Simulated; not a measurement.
# Lattice dynamics of CuN3 (built on the sites of a database entry of Sb3Au), part 2 of 2

Wanted: vibrations and spectra of CuN3 (built on the sites of a database entry of Sb3Au); the cell is already relaxed. After the zone centre comes a 4×4×4 q mesh on a 16×16×16 k mesh.

DFT LDA, scalar-relativistic, plane waves, PAW.

So far. Step 2 (Linear response at the zone centre): Before it was imposed, the acoustic sum rule was missed by 7.9e-5 eV/Å². Small misses are needed for a sound result but don't prove that mesh and cutoff are converged. The lowest optical mode is imaginary, 1166.6i cm⁻¹, so the energy falls along it.

The structure was built from a prototype and need not be the compound's stable phase.

**3. Response at finite wavevector (continued)**

The partial phonon density of states has structure finer than the step of the table below, so its rows give means over 50 cm⁻¹, whole bins alone (the curve runs from -1177 to 674 cm⁻¹). Peaks (cm⁻¹: height): Cu 220.5: 0.0175, 371.8: 0.00834; N -1071.8: 0.00674, -885.6: 0.00586, -734.2: 0.0063, -559.6: 0.00685, 185.5: 0.0132, 371.8: 0.0304, 639.6: 0.0280.

Phonopy on the run's constants, 21x21x21 mesh, Gaussian sigma 13.2 cm-1. Interpolated from a 4×4×4 q mesh. The partial phonon density of states by wavenumber; means over each step; values in 1/cm⁻¹/cell:

| wavenumber (cm⁻¹) | Cu | N |
| --- | --- | --- |
| -1150 | 0 | 6.3e-4 |
| -1100 | 0 | 0.00435 |
| -1050 | 0 | 0.00450 |
| -1000 | 0 | 0.00424 |
| -950 | 0 | 9.0e-4 |
| -900 | 5.6e-6 | 0.00399 |
| -850 | 1.4e-6 | 0.00137 |
| -800 | 0 | 2.5e-4 |
| -750 | 7.7e-6 | 0.00430 |
| -700 | 1.7e-6 | 0.00116 |
| -650 | 0 | 1.3e-6 |
| -600 | 8.6e-6 | 0.00143 |
| -550 | 2.4e-5 | 0.00419 |
| -500 | 4.0e-8 | 6.2e-5 |
| -450 | 0 | 1.9e-6 |
| -400 | 2.7e-5 | 0.00140 |
| -350 | 6.9e-5 | 0.00394 |
| -300 | 4.1e-6 | 2.8e-4 |
| -250 | 0 | 0 |
| -200 | 1.1e-5 | 1.8e-4 |
| -150 | 1.4e-4 | 0.00183 |
| -100 | 9.9e-5 | 9.9e-4 |
| -50 | 6.3e-5 | 5.7e-4 |
| 0 | 2.7e-5 | 8.2e-5 |
| 50 | 3.3e-4 | 5.7e-4 |
| 100 | 0.00165 | 0.00202 |
| 150 | 0.00650 | 0.00867 |
| 200 | 0.0150 | 0.0127 |
| 250 | 0.0115 | 0.00956 |
| 300 | 0.00797 | 0.0116 |
| 350 | 0.00714 | 0.0234 |
| 400 | 0.00467 | 0.0185 |
| 450 | 0.00108 | 0.0101 |
| 500 | 8.2e-4 | 0.00717 |
| 550 | 7.2e-4 | 0.00782 |
| 600 | 0.00105 | 0.0118 |

Symmetry leaves 8 wavevectors to solve. The lowest mode among them, the acoustic zeros apart, lies at Γ and is imaginary, 1166.6i cm⁻¹, so the energy falls along it.

**4. Another isotope, element Cu, natural mass 63.546 amu**

An isotope changes the mass and not the force constants, so no new electronic calculation is needed; the shifts show which modes move this element.

The same force constants with the mass of Cu changed from 63.546 to 64.928 u (phonopy, no LO-TO term). Both lists are sorted by frequency; levels can cross, so a row need not hold one and the same mode. Modes under 3 cm⁻¹ are left out. Isotope shifts, by row, the first 40 of 45 rows:

| q | rank | natural mass (cm⁻¹) | changed mass (cm⁻¹) |
| --- | --- | --- | --- |
| 0 0 0 | 1 | -1167 | -1167 |
| 0 0 0 | 2 | -1167 | -1167 |
| 0 0 0 | 3 | -1167 | -1167 |
| 0 0 0 | 7 | 399 | 397.6 |
| 0 0 0 | 8 | 399 | 397.6 |
| 0 0 0 | 9 | 399 | 397.6 |
| 0 0 0 | 10 | 635.9 | 635.4 |
| 0 0 0 | 11 | 635.9 | 635.4 |
| 0 0 0 | 12 | 635.9 | 635.4 |
| 0 0 0.25 | 1 | -1101 | -1101 |
| 0 0 0.25 | 2 | -514.1 | -514 |
| 0 0 0.25 | 3 | -507.7 | -507.6 |
| 0 0 0.25 | 4 | 141.4 | 140.5 |
| 0 0 0.25 | 5 | 143.9 | 142.9 |
| 0 0 0.25 | 6 | 238.2 | 236.3 |
| 0 0 0.25 | 7 | 375.8 | 374.7 |
| 0 0 0.25 | 8 | 378.5 | 377.6 |
| 0 0 0.25 | 9 | 384.4 | 383 |
| 0 0 0.25 | 10 | 514.1 | 513.7 |
| 0 0 0.25 | 11 | 601.7 | 601.4 |
| 0 0 0.25 | 12 | 634.2 | 633.7 |
| 0 0 -0.5 | 1 | -1071 | -1071 |
| 0 0 -0.5 | 2 | 167.8 | 167.8 |
| 0 0 -0.5 | 3 | 195.8 | 194.7 |
| 0 0 -0.5 | 4 | 233.8 | 231.6 |
| 0 0 -0.5 | 5 | 243.5 | 242.4 |
| 0 0 -0.5 | 6 | 306.2 | 306.2 |
| 0 0 -0.5 | 7 | 337.2 | 337.2 |
| 0 0 -0.5 | 8 | 345.1 | 343 |
| 0 0 -0.5 | 9 | 366.3 | 364.4 |
| 0 0 -0.5 | 10 | 416.3 | 416.3 |
| 0 0 -0.5 | 11 | 556.9 | 556.9 |
| 0 0 -0.5 | 12 | 632.3 | 631.6 |
| 0 0.25 0.25 | 1 | -519.8 | -519.8 |
| 0 0.25 0.25 | 2 | -515.1 | -515.1 |
| 0 0.25 0.25 | 3 | 183.3 | 182.2 |
| 0 0.25 0.25 | 4 | 193.5 | 192.5 |
| 0 0.25 0.25 | 5 | 263.6 | 263.4 |
| 0 0.25 0.25 | 6 | 283.3 | 280.9 |
| 0 0.25 0.25 | 7 | 325.1 | 323.6 |

A mode of this element alone would shift by -1.07 %. The highest zone-centre frequency without the field goes from 635.9 to 635.4 cm⁻¹ (-0.1 %).

**5. Isotope substitution, element N, natural mass 14.007 amu**

The same for N, from 14.01 to 15.00 u.

The same force constants with the mass of N changed from 14.007 to 15.000 u (phonopy, no LO-TO term). Both lists are sorted by frequency; levels can cross, so a row need not hold one and the same mode. Modes under 3 cm⁻¹ are left out. Isotope shifts, by row, the first 40 of 45 rows:

| q | rank | natural mass (cm⁻¹) | changed mass (cm⁻¹) |
| --- | --- | --- | --- |
| 0 0 0 | 1 | -1167 | -1127 |
| 0 0 0 | 2 | -1167 | -1127 |
| 0 0 0 | 3 | -1167 | -1127 |
| 0 0 0 | 7 | 399 | 390 |
| 0 0 0 | 8 | 399 | 390 |
| 0 0 0 | 9 | 399 | 390 |
| 0 0 0 | 10 | 635.9 | 616 |
| 0 0 0 | 11 | 635.9 | 616 |
| 0 0 0 | 12 | 635.9 | 616 |
| 0 0 0.25 | 1 | -1101 | -1064 |
| 0 0 0.25 | 2 | -514.1 | -496.8 |
| 0 0 0.25 | 3 | -507.7 | -490.6 |
| 0 0 0.25 | 4 | 141.4 | 139.4 |
| 0 0 0.25 | 5 | 143.9 | 142.2 |
| 0 0 0.25 | 6 | 238.2 | 235.9 |
| 0 0 0.25 | 7 | 375.8 | 366.4 |
| 0 0 0.25 | 8 | 378.5 | 368.5 |
| 0 0 0.25 | 9 | 384.4 | 375.6 |
| 0 0 0.25 | 10 | 514.1 | 498.4 |
| 0 0 0.25 | 11 | 601.7 | 582.5 |
| 0 0 0.25 | 12 | 634.2 | 614.6 |
| 0 0 -0.5 | 1 | -1071 | -1035 |
| 0 0 -0.5 | 2 | 167.8 | 162.1 |
| 0 0 -0.5 | 3 | 195.8 | 192.5 |
| 0 0 -0.5 | 4 | 233.8 | 233 |
| 0 0 -0.5 | 5 | 243.5 | 238.4 |
| 0 0 -0.5 | 6 | 306.2 | 295.9 |
| 0 0 -0.5 | 7 | 337.2 | 325.9 |
| 0 0 -0.5 | 8 | 345.1 | 340.5 |
| 0 0 -0.5 | 9 | 366.3 | 360.1 |
| 0 0 -0.5 | 10 | 416.3 | 402.3 |
| 0 0 -0.5 | 11 | 556.9 | 538.1 |
| 0 0 -0.5 | 12 | 632.3 | 613.1 |
| 0 0.25 0.25 | 1 | -519.8 | -502.6 |
| 0 0.25 0.25 | 2 | -515.1 | -497.9 |
| 0 0.25 0.25 | 3 | 183.3 | 180.6 |
| 0 0.25 0.25 | 4 | 193.5 | 190 |
| 0 0.25 0.25 | 5 | 263.6 | 255.1 |
| 0 0.25 0.25 | 6 | 283.3 | 281.4 |
| 0 0.25 0.25 | 7 | 325.1 | 318.9 |

A mode of this element alone would shift by -3.37 %. The highest zone-centre frequency without the field goes from 635.9 to 616.0 cm⁻¹ (-3.1 %).

**6. Results**

```yaml
space_group_within_0p01_a: Im-3m
volume_per_atom: 7.40 Å³
electronic_character: no gap on this mesh
highest_optical_mode_at_the_zone_centre_no_lo_to_term: 636 cm⁻¹
lowest_optical_zone_centre_mode: -1167 cm⁻¹
lowest_mode_on_the_q_mesh_acoustic_modes_at_gamma_apart: -1167 cm⁻¹
highest_frequency_on_the_path_or_at_a_solved_wavevector: 645 cm⁻¹
imaginary_modes_on_the_4x4x4_q_mesh: yes
```

**Reading.** Modes are clearly imaginary (beyond 10i cm⁻¹) at 7 of the 8 irreducible wavevectors, most at Γ (1166.6i cm⁻¹), so this structure is not a minimum of the energy. The optical modes at Γ span -1167 to 636 cm⁻¹ (negative means imaginary). The highest mode in this list at Γ, 635.9 cm⁻¹, is mostly motion of N (93 % of the kinetic energy). With no gap, or one that is small against the smearing, the frequencies hang on the k mesh and the smearing, most of all near Kohn anomalies. The starting cell was built on a prototype and not taken from a measurement, so the phase need not exist. These are harmonic frequencies at zero temperature: anharmonic shifts, linewidths and thermal expansion are left out.

Cost of the run (DFPT phonons, LDA, CuN3, 4 atoms, k-mesh 16×16×16, cutoff 420 eV, q-mesh 4×4×4): 12 min of wall time on 8 threads of Intel Xeon Platinum 8259CL at 2.50GHz (Skylake/Cascade Lake), shared host.

[Logs are printed without paths, hosts, clocks, repeated set-up lines and the standing remarks that a program may print on its own settings, such as how far it seeks lower states.]

[Hosts, paths, dates, database ids (printed as entryN), source tags and the programs' standing remarks are cut or masked in the printed files.]
